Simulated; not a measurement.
# Simulated STM of Rh(110)-(1x2)-Pb surface alloy, part 2 of 2

Wanted: filled- and empty-state images of Rh(110)-(1x2)-Pb surface alloy.

Plane-wave DFT, PBE, built-in PAW (the session's first sound run).

So far, work function, upper face (eV): step 2 (relaxing the slab) 4.08.

### 3. Band densities for the images (continued)

Band density in the ca plane at fractional y = 0.000, with atoms of Rh and Pb within 0.2 Å of it.

Ten steps, logarithmic in the rise over the least value, from '0' (0.0 Å⁻³) to '9' (2.0 Å⁻³), each cell a mean:
```
00125799862257874236898753100000000000000000
00124677641146763124677642100000000000000000
00012444321123432112344321000000000000000000
00011222111111111111122211000000000000000000
00001111112221011221111110000000000000000000
00001111112221111222111110000000000000000000
00012233211122322111111111100000000000000000
00013566531135653211111122210000000000000000
00124788752146874311101122210000000000000000
00125799862268876321002122221000000000000000
00125799852257875321102222211000000000000000
00124677641136764211111122210000000000000000
00012344321123432211111122110000000000000000
00011222111221111222111111000000000000000000
00001111112221011222111100000000000000000000
00001111111211111221111110000000000000000000
00012333211122221111233221000000000000000000
00123566531135553113566532100000000000000000
00124788852147874225788742100000000000000000
00125799863257874236999753100000000000000000
```
Columns run along c (16.0 Å, from fractional 0.27 to 0.97 of the cell), rows up along a (7.6 Å). Atoms in or near the plane, at fractional coordinates: Rh at (0.37, 0.00), Rh at (0.37, 0.50), Rh at (0.49, 0.00), Rh at (0.49, 0.50), Rh at (0.61, 0.00), Pb at (0.63, 0.50).

By hand: a state at energy E under a flat barrier decays with κ = 0.512 √(barrier in eV) Å⁻¹. For the window at +0.2 V the mean barrier is 4.08 − (+0.10) = 3.98 eV, so κ = 1.02 Å⁻¹ for states at the zone centre; the fit gives 1.09 Å⁻¹. It is larger, as for states with momentum along the surface, which decay faster.

Over the biases and setpoints the corrugation runs from 0.29 to 1.0 Å.

### 4. Varying the input

A run with a changed input: it repeats the earlier run that gave the images with kpoints.mp_grid.grid from [8, 22, 1] to [2, 6, 1]; its output block differs too.

The input, input.yaml:

```yaml
crystal:
  lattice:
    - [7.6, 0.0, 0.0]
    - [0.0, 2.6870057685, 0.0]
    - [0.0, 0.0, 22.738011537]
  atoms:
    - { symbol: Rh, position: [0.0, 0.0, 0.3738233656] }
    - { symbol: Rh, position: [0.5, 0.0, 0.3738233656] }
    - { symbol: Rh, position: [0.25, 0.5, 0.4329095738] }
    - { symbol: Rh, position: [0.75, 0.5, 0.4329095738] }
    - { symbol: Rh, position: [0.0, 0.0, 0.4895118888] }
    - { symbol: Rh, position: [0.5, 0.0, 0.490797697] }
    - { symbol: Rh, position: [0.2513046213, 0.5, 0.5537132743] }
    - { symbol: Rh, position: [0.7486953787, 0.5, 0.5537132743] }
    - { symbol: Rh, position: [0.0, 0.0, 0.6060171354] }
    - { symbol: Pb, position: [0.5, 0.0, 0.6319479497] }
kpoints:
  mp_grid: { grid: [2, 6, 1] }
hamiltonian:
  xc: pbe
scf:
  occupations: { method: fermi_dirac, width: 0.05 }
  convergence: { dr2_threshold: 1.0e-09 }
  n_extra_bands: 22
efield:
  axis: 3
  dipole_correction: true
  ramp_position: 0.97
  ramp_width: 0.06
output:
  band_densities: [{ e_range: [-0.7, 0] }, { e_range: [0, 0.7] }]
  write_potential: true
  write_density: true
  volumetric_format: npy
```

The run is started by

```console
> dft run input.yaml --threads 4 --pin off --max-ram 6144MiB --backend cpu --events-out ev --progress --plain --runs-dir out
```

Run time: 10 s. Hardware: 4 threads of Intel Xeon Platinum 8488C (Sapphire Rapids), shared host; peak memory 1.4 GiB; 37 s of CPU time.

```
                                      quantity  this run  earlier run  difference
                work function, upper face (eV)     4.076        4.082     -0.0055
                work function, lower face (eV)     4.550        4.553     -0.0026
                 dipole along the normal (e·Å)   0.05349      0.05316      3.3e-4
                decay constant at -0.7 V (Å⁻¹)     1.144        1.146     -0.0024
corrugation at -0.7 V, setpoint from 2.5 Å (Å)     1.040       0.9830       0.057
                decay constant at +0.7 V (Å⁻¹)     1.020        1.038      -0.018
corrugation at +0.7 V, setpoint from 2.5 Å (Å)    0.7904       0.5986        0.19
```

What moves beyond 0.01 in its unit (for the dipole 0.5 % and 5e-5 e·Å, for corrugations under 0.1 Å a tenth of their size): corrugation at +0.7 V, setpoint from 2.5 Å (+0.192 Å), corrugation at -0.7 V, setpoint from 2.5 Å (+0.0574 Å), decay constant at +0.7 V (-0.0177 Å⁻¹) and dipole along the normal (+0.000329 e·Å).

The change shows in the results, which are not taken further.

### 5. The same run with other settings

Another changed input: it repeats the earlier run that gave the images with basis.ecutwfc to 29.4 Ry and accuracy to low; its output block differs too.

input.yaml: that of step 4 with these lines changed.

```diff
@@ -17,3 +17,3 @@
 kpoints:
-  mp_grid: { grid: [2, 6, 1] }
+  mp_grid: { grid: [8, 22, 1] }
 hamiltonian:
@@ -34 +34,4 @@
   volumetric_format: npy
+basis:
+  ecutwfc: "29.4 Ry"
+accuracy: low
```

Run time: 67 s. Hardware: 4 threads; peak memory 3.1 GiB.

```csv
quantity,this run,earlier run,difference
"work function, upper face (eV)",4.082,4.082,6.6e-5
"work function, lower face (eV)",4.553,4.553,5.6e-5
dipole along the normal (e·Å),0.05317,0.05316,7.8e-7
decay constant at -0.7 V (Å⁻¹),1.146,1.146,-4.3e-4
"corrugation at -0.7 V, setpoint from 2.5 Å (Å)",0.9829,0.9830,-8.8e-5
decay constant at +0.7 V (Å⁻¹),1.037,1.038,-5.9e-4
"corrugation at +0.7 V, setpoint from 2.5 Å (Å)",0.5989,0.5986,2.9e-4
```

Nothing in the table moves by 0.01 in its unit (for the dipole 0.5 % and 5e-5 e·Å).

The change did no harm here.

### 6. What came out

| Item | Value |
| --- | --- |
| work function | 4.08 eV |
| filled states, sample bias -0.2 V, setpoint the mean density at 2.5 Å | corrugation 1.0 Å, highest over Pb |
| filled states, sample bias -0.2 V, setpoint the mean density at 4 Å | corrugation 0.70 Å, highest over Pb |
| filled states, sample bias -0.7 V, setpoint the mean density at 2.5 Å | corrugation 0.98 Å, highest over Pb |
| filled states, sample bias -0.7 V, setpoint the mean density at 4 Å | corrugation 0.57 Å, highest over Pb |
| filled states, sample bias -1.5 V, setpoint the mean density at 2.5 Å | corrugation 0.94 Å, highest over Pb |
| filled states, sample bias -1.5 V, setpoint the mean density at 4 Å | corrugation 0.57 Å, highest over Pb |
| empty states, sample bias +0.2 V, setpoint the mean density at 2.5 Å | corrugation 0.52 Å, highest over Pb |
| empty states, sample bias +0.2 V, setpoint the mean density at 4 Å | corrugation 0.29 Å, highest over Pb |
| empty states, sample bias +0.7 V, setpoint the mean density at 2.5 Å | corrugation 0.60 Å, highest over Pb |
| empty states, sample bias +0.7 V, setpoint the mean density at 4 Å | corrugation 0.29 Å, highest over Pb |
| empty states, sample bias +1.5 V, setpoint the mean density at 2.5 Å | corrugation 0.80 Å, highest over Pb |
| empty states, sample bias +1.5 V, setpoint the mean density at 4 Å | corrugation 0.54 Å, highest over Pb |

The bright spots lie over Pb in the filled states and over Pb in the empty states, with corrugations from 0.29 to 1.0 Å. Between 3 and 5 Å the density falls as exp(−2κz) with κ from 0.98 to 1.18 Å⁻¹, so the current drops by a factor of 7.1 to 11 per ångström. The Tersoff-Hamann model takes an s-wave tip and leaves out forces between tip and sample. Images nearer than 3 Å are at the edge of what it can describe. The in-plane cell was held at the value typed in, not relaxed. Spin-orbit coupling is left out, which matters for the bands of elements this heavy.

[Logs are printed without paths, hosts, clocks, repeated set-up lines and the standing remarks that a program may print on its own settings, such as how far it seeks lower states.]

[Hosts, paths, dates, database ids (printed as entryN), source tags and the programs' standing remarks are cut or masked in the printed files.]
